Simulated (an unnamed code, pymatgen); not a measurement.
**Powder indexing, worked**

Radiation: Cu Kα (mean) X-rays, λ = 1.54184 Å. One phase. Its formula is Be2Al3.

Calculated pattern (pymatgen): kinematic powder X-ray diffraction, neutral independent atoms without anomalous dispersion, Lorentz-polarisation factor of an unpolarised beam without monochromator, isotropic B of 0.78 Å² (Al) and 1.09 Å² (Be). In this Laue class inequivalent planes fall at the same angle; a line is named by one strong member, which may differ between radiations. Listed are lines of intensity 2 or more between 5° and 90°.

| 2θ (°) | I |
| --- | --- |
| 31.270 | 100.0 |
| 43.964 | 64.1 |
| 45.641 | 56.8 |
| 53.477 | 6.1 |
| 56.366 | 16.6 |
| 65.233 | 17.6 |
| 72.885 | 13.0 |
| 75.342 | 12.5 |
| 79.632 | 8.6 |
| 83.218 | 16.1 |
| 84.407 | 7.7 |

Find the lattice, the cell and the symmetry.

A cell with hexagonal axes accounts for every line: 1/d² = 4(h² + hk + k²)/(3a²) + l²/c². Least squares over the listed lines gives 4/(3a²) = 0.084367 and 1/c² = 0.037845 Å⁻².

```
2θ (°)  1/d² obs  hkl  1/d² calc
31.270   0.12222  011    0.12221
43.964   0.23575  102    0.23575
45.641   0.25310  110    0.25310
53.477   0.34060  003    0.34061
56.366   0.37532  201    0.37531
65.233   0.48886  022    0.48885
72.885   0.59371  113    0.59371
75.342   0.62841  121    0.62842
79.632   0.68989  014    0.68989
83.218   0.74195  212    0.74195
84.407   0.75931  300    0.75931
```

Cell: a = 3.9754 Å, c = 5.1404 Å; volume 70.4 Å³.

A caution: the listed lines alone also index on a primitive cell 3 times smaller. The lines that need the cell above are too weak to be listed or lie outside the range, so it follows only from the chemistry or from better data.

In the true cell: In the true structure no condition holds for general hkl: the lattice is primitive. The space group sets no further condition on zones or rows. Absences alone leave P3, P-3, P312, P321, P3m1, P31m, P-31m, P-3m1, P6, P-6, P6/m, P622, P6mm, P-6m2, P-62m and P6/mmm; intensities must choose among them. The listed lines don't settle it: they also obey conditions that the true group lacks (for one, hkl: -h+k+l=3n), since the lines that break them are weak, overlapped or out of range. Groups such as R3, R-3, R32, R3m, R-3m, P3_1, P3_2 and P3_112, each with conditions of its own, can't be excluded from this list.

In the model, 1 formula unit of Be2Al3 fills the cell, 14.1 Å³ a site, density 2.34 g/cm³.

Structure used (Be2Al3, P-3m1 (no. 164)):

```csv
site,atom,x,y,z
2d,Al,2/3,1/3,0.6518
1a,Al,0,0,0
2d,Be,2/3,1/3,0.1693
```

The structure is made up (other elements in a known structure type) and was relaxed with DFT (PBEsol) in that symmetry; it need not be stable.

Run times and hardware (Be2Al3), all on 4 threads of Arm Neoverse V1, shared host:

| program | run | level | atoms | k-mesh | cutoff | wall time |
| --- | --- | --- | --- | --- | --- | --- |
| pymatgen | X-ray powder pattern | – | – | – | – | 1.4 s |
| unnamed code | cell relaxation | PBEsol | 5 | 8×8×6 | 420 eV | 9.4 s |

[Logs are printed without paths, hosts, clocks, repeated set-up lines and the standing remarks that a program may print on its own settings, such as how far it seeks lower states.]

[A formula made up here can match a known compound.]
